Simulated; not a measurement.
# Photoemission of the MXene Sc2C1 with S ends, part 3 of 5

Wanted: the XPS lines and the band structure of the MXene Sc2C1 with S ends.

DFT, PBEsol, plane-wave PAW, default files, scalar-relativistic.

So far, work function, upper face (eV): step 2 (relaxing the atoms) 6.84.

## (3) Bands by layer (continued)

Maxima picked by a test of local sharpness, so broad peaks and shoulders can be missing; peaks within 0.45 eV of a curve's cut are left out. Valence peaks, by row:

```
photon energy (eV)  binding energy (eV)  height (% of the maximum within 13 eV)  main shell  its share (%)
              21.2                 8.25                                   8.327       Sc 3d          50.66
              21.2                  2.2                                    54.6        S 3p           36.8
              21.2                 0.75                                     100       Sc 3d          38.78
                60                 26.2                                   17.44       Sc 3p          96.14
                60                10.85                                   18.88        S 3s          68.65
                60                 8.25                                   18.16        C 2s          57.56
                60                  2.2                                   52.28       Sc 3d          46.49
                60                 0.75                                     100       Sc 3d          57.58
               600                 26.2                                     329       Sc 3p          99.65
               600                10.85                                   74.71        S 3s          92.57
               600                  8.3                                   28.95        C 2s          68.56
               600                  2.2                                   68.31        S 3p          78.62
               600                  0.8                                     100        S 3p          75.56
              1487                 26.2                                   288.1       Sc 3p          99.63
              1487                10.85                                     100        S 3s          95.37
              1487                 8.35                                   25.58        C 2s           60.7
              1487                 2.25                                   45.88        S 3p          77.91
              1487                  0.8                                   61.99        S 3p           81.2
              5950                 26.2                                     117       Sc 3p          99.32
              5950                10.85                                     100        S 3s          96.71
              5950                 8.45                                   16.74        S 3s          42.88
              5950                 2.25                                   17.72        S 3p           58.7
              5950                 0.85                                   19.88        S 3p          73.71
```

The planar mean, electrostatic potential oscillates, so the rows of the table below give means over windows of 1.56 Å about each position, cut where the curve ends. Its maxima inside the range that stand out by 2 % of the span (Å: eV): 8.1: -4.21, 9.6: -2.96, 10.8: -2.96, 12.3: -4.21. Its minima: 7.7: -5.32, 8.9: -9.98, 10.2: -5.34, 11.5: -9.98, 12.8: -5.32.

From the Fermi level. Planar mean, electrostatic potential against z; means over each step:

```
z (Å)  planar mean, electrostatic potential (eV)
 0.78                                       6.84
 2.34                                       6.84
 3.90                                       6.84
 5.46                                       6.64
 7.02                                     -0.998
 8.58                                      -6.92
10.14                                      -4.01
11.70                                      -6.89
13.26                                      -1.81
14.82                                       6.54
16.38                                       6.84
17.94                                       6.84
19.50                                       6.84
```

The intensity has structure finer than the step of the table below, so its rows give means over 1 eV, whole bins alone (the curve runs from -28.3 to 1.38 eV). Peaks (eV: height): S K-beta -0.9: 100; S K-beta, E along x -0.9: 103; S K-beta, E along y -0.9: 103; S K-beta, E along z -1.5: 106; S L2,3 -10.8: 99.7.

Shapes are the site's partial DOS without matrix elements, which overweights lines from ligand s bands. Table of intensity by emission energy less the core level's binding energy, zero at the Fermi level; means over each step; 7 of 10 lines; values in % of the unpolarised maximum:

```
emission energy less the core level's binding energy (eV)  S K-beta  S K-beta, E along x  S K-beta, E along y  S K-beta, E along z  S L2,3  Sc L-alpha     C K
                                                      -27     0.532                0.526                0.526                0.543   0.423       0.252   0.715
                                                      -26     0.648                0.652                0.652                0.640   0.525       0.318   0.931
                                                      -25     0.425                0.432                0.432                0.411   0.346       0.191   0.487
                                                      -24     0.251                0.255                0.255                0.244   0.256       0.113   0.220
                                                      -23     0.179                0.181                0.181                0.176   0.244      0.0865   0.122
                                                      -22     0.151                0.152                0.152                0.148   0.264      0.0796  0.0803
                                                      -21     0.142                0.143                0.143                0.139   0.304      0.0815  0.0600
                                                      -20     0.142                0.143                0.143                0.140   0.365      0.0890  0.0494
                                                      -19     0.149                0.150                0.150                0.147   0.455       0.102  0.0439
                                                      -18     0.162                0.163                0.163                0.159   0.588       0.121  0.0416
                                                      -17     0.180                0.181                0.181                0.176   0.796       0.150  0.0417
                                                      -16     0.204                0.206                0.206                0.200    1.14       0.195  0.0439
                                                      -15     0.238                0.241                0.241                0.232    1.79       0.271  0.0487
                                                      -14     0.288                0.292                0.292                0.279    3.21       0.419  0.0581
                                                      -13     0.374                0.383                0.383                0.356    7.50       0.795  0.0799
                                                      -12     0.586                0.611                0.611                0.535    30.1        2.37   0.172
                                                      -11     0.895                0.916                0.916                0.852    86.2        7.45   0.338
                                                      -10     0.815                0.796                0.796                0.849    37.0        4.63   0.209
                                                       -9     0.929                0.861                0.861                 1.06    9.81        5.24   0.282
                                                       -8      1.18                 1.14                 1.14                 1.25    4.90        8.97   0.373
                                                       -7      1.48                 1.52                 1.52                 1.40    2.11        2.36   0.263
                                                       -6      2.29                 2.41                 2.41                 2.06    1.28        1.22   0.371
                                                       -5      4.39                 4.75                 4.75                 3.66   0.896        1.51   0.723
                                                       -4      13.5                 15.5                 15.5                 9.34   0.849        5.33    3.54
                                                       -3      49.8                 56.2                 56.2                 36.9    2.53        26.9    20.9
                                                       -2      78.0                 70.1                 70.1                 93.8    3.65        42.1    40.6
                                                       -1      95.6                 94.4                 94.4                 97.8    3.23        81.4    68.6
                                                        0      49.6                 47.6                 47.6                 52.1    1.23        34.8    48.0
```

The broadened DOS, unweighted empty DOS by E, zero at the Fermi level; read off at these points:

```
E (eV)  broadened DOS, unweighted empty DOS (states/eV/cell)
 -0.93                                                1.0e-4
 -0.82                                                7.6e-4
 -0.62                                                0.0220
 -0.53                                                0.0874
 -0.42                                                 0.285
 -0.33                                                 0.765
 -0.12                                                  3.18
 -0.03                                                  5.00
  0.07                                                  6.72
  0.17                                                  7.84
  0.28                                                  8.13
  0.38                                                  7.73
  0.47                                                  7.03
  0.57                                                  6.36
  0.78                                                  5.23
  0.88                                                  4.48
  0.97                                                  3.56
  1.07                                                  2.63
  1.27                                                  1.28
  1.38                                                 0.946
  1.48                                                 0.821
  1.57                                                 0.904
  1.77                                                  1.65
  1.88                                                  2.24
  1.98                                                  2.88
  2.08                                                  3.46
  2.27                                                  4.16
  2.38                                                  4.34
  2.48                                                  4.55
  2.67                                                  5.43
  2.77                                                  5.94
  2.88                                                  6.35
  2.98                                                  6.61
  3.17                                                  7.03
  3.27                                                  7.31
  3.38                                                  7.62
  3.48                                                  7.96
  3.67                                                  9.31
  3.77                                                  10.8
```

The spectra weight each projected shell by its atomic cross section (Dirac–Hartree–Slater) and angular factor, for linear light with the analyser at 54.7° from the polarisation. Broadening, on top of any smearing of the DOS itself: a Gaussian of 0.45 eV and a Lorentzian of 0.05 eV plus 0.08 times the binding energy (full widths), Fermi edge at 77 K. Each atom is damped by exp[−depth/(λ cos θ)], θ = 30° from the normal, λ from the universal curve. Curves are cut 10 eV under the photon energy, above any shell that the free atom's threshold puts out of reach, or at the lower edge of the window: 9.7 eV at 21.2 eV, 28.4 eV at 60 eV, 28.4 eV at 600 eV, 28.4 eV at 1486.7 eV and 28.4 eV at 5950 eV. A star in tables and legends marks shells that hold the states left over by the projection (0.5 % of the filled ones), a stand-in for orbitals that the files don't project on. Dipole terms alone, which is rough above 3 keV; no background, satellites or final-state effects.

Share of each shell in the spectrum's area (%), by photon energy:

```
shell  21.2 eV  60 eV  600 eV  1486.7 eV  5950 eV
 S 3s      0.0    8.4     9.9       15.5     31.8
 S 3p     32.8   20.0    13.5       10.2      6.0
Sc 4s      0.2    0.4     0.5        0.8      2.2
Sc 3p      0.0   16.4    70.8       70.3     57.7
Sc 3d     35.5   39.1     2.6        0.9      0.2
 C 2s      2.8    5.4     2.3        2.1      2.0
 C 2p     28.7   10.3     0.4        0.1      0.0
```

Regions along c: top from 11.4 to 17.0 Å, middle from 9.0 to 11.4 Å. The top region's edge passes close to a layer, so the weights are only a guide.

States with weight above 0.08 nearest the zero at K of the zone, within the window kept, -8.0 to 4.0 eV (levels that the program groups as degenerate share a row):

```
E (eV)  weight, total  weight, top  weight, middle
 -8.00           1.00         0.04            0.92
 -2.64           1.00         0.46            0.08
 -2.57           1.00         0.47            0.05
 -2.40           2.00         0.62            0.77
 -1.45           2.00         0.74            0.51
 -0.76           2.00         0.68            0.65
 -0.58           1.00         0.16            0.68
```

States with weight above 0.08 nearest the zero at Γ of the zone, within the window kept, -8.0 to 4.0 eV (levels that the program groups as degenerate share a row):

```
E (eV)  weight, total  weight, top  weight, middle
 -3.27           1.00         0.34            0.33
 -1.69           1.00         0.46            0.08
 -1.07           2.00         0.57            0.86
 -0.19           2.00         0.93            0.14
  0.69           1.00         0.28            0.44
  1.40           2.00         0.56            0.89
  3.10           2.00         0.58            0.84
  3.46           1.00         0.32            0.36
```

States with weight above 0.08 nearest the zero at M of the zone, within the window kept, -8.0 to 4.0 eV (levels that the program groups as degenerate share a row):

```
E (eV)  weight, total  weight, top  weight, middle
 -3.64           1.00         0.35            0.29
 -3.00           1.00         0.48            0.03
 -2.17           1.00         0.27            0.46
 -1.35           1.00         0.45            0.10
 -1.03           1.00         0.31            0.37
 -0.99           1.00         0.26            0.47
 -0.64           1.00         0.47            0.06
 -0.12           1.00         0.28            0.44
  0.20           1.00         0.22            0.55
  1.80           1.00         0.32            0.36
```

The largest force component on a free atom is 0.002 eV/Å, so the atoms are at rest for these settings too. At the Fermi level the DOS is 14.07 states/eV a cell, and on the broadened curves S 3p holds 43 % of the total there.

Run time: 51 s on 4 threads of Arm Neoverse V2, shared host (SCF, states at listed k-points and DOS, PBEsol, Sc2CS2, 20 atoms, k-mesh 6×6×1, cutoff 420 eV).

(Continued in part 4 of 5.)

[Logs are printed without paths, hosts, clocks, repeated set-up lines and the standing remarks that a program may print on its own settings, such as how far it seeks lower states.]

[Hosts, paths, dates, database ids (printed as entryN), source tags and the programs' standing remarks are cut or masked in the printed files.]

[Maps of the electrostatic potential energy from the program leave out the sawtooth potential of an applied field or a dipole correction, so their vacuum need not be flat; work functions include it.]
